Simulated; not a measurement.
# Is the response still linear at 0.25 V/Å? 1T-HfTe2 monolayer

The dipole of a slab grows in proportion to a weak field along its normal. Does the weak-field slope carry to a strong field?

How it was computed: unnamed code, plane waves with PAW datasets (the program's set soft_2), PBE-D3(BJ); atoms held at their relaxed places, 18 Å of vacuum, dipole correction, cell area 13.20 Å², 12×12 k-points, smearing 0.02585 eV. Without field the slab has no gap over 0.05 eV.

```
  run  field (V/Å)  dipole (e·Å)
run 1        −0.03      −0.01340
run 2         0.00       0.00000
run 3         0.03       0.01340
run 4         0.25             ?
```

**Question.** What value belongs in the row marked “?”, and how far can the other rows tell?

A least-squares line through the 3 rows shown has slope 0.446667 and intercept 0.000000; no row lies more than 0.00001 e·Å off it. A perfect conductor with that slope would be 180.95 × 0.44667 / 13.20 = 6.12 Å thick. At 0.25 it gives 0.446667 × 0.25 + 0.000000 = 0.11167 e·Å, beyond the rows fitted. Rounding and scatter of the rows alone allow about ±0.00004 e·Å there.

The run itself gives 0.11168 e·Å: a miss of +0.00001 e·Å. That is under 1 % of the induced dipole, so the response is still linear.

**Limits.** Ions are held, so this is the electronic response. Of the series that stay linear within 1 %, this collection keeps about one in seven, and it keeps all that bend. With a small gap or none the response hangs on mesh and smearing, which were not varied here. Spin-orbit coupling is left out, which changes the bands of elements this heavy.

Measured cost of this study's runs, whether or not they are used above (HfTe2, 3 atoms, k-mesh 12×12×1, cutoff 420 eV), all on 4 threads of Intel Xeon Platinum 8559C (Emerald Rapids), shared host:

| run | level | runs | wall time |
| --- | --- | --- | --- |
| cell relaxation | PBE-D3(BJ) | 1 | 20 s |
| SCF, bands and DOS | PBE-D3(BJ) | 2 | 10 to 11 s each |
| SCF and bands | PBE-D3(BJ) | 4 | 5.7 to 5.8 s each |
| relaxation of atoms | PBE-D3(BJ) | 2 | 7 to 7.1 s each |
| SCF and bands | PBE, spin-orbit | 2 | 28 to 36 s each |

[Logs are printed without paths, hosts, clocks, repeated set-up lines and the standing remarks that a program may print on its own settings, such as how far it seeks lower states.]
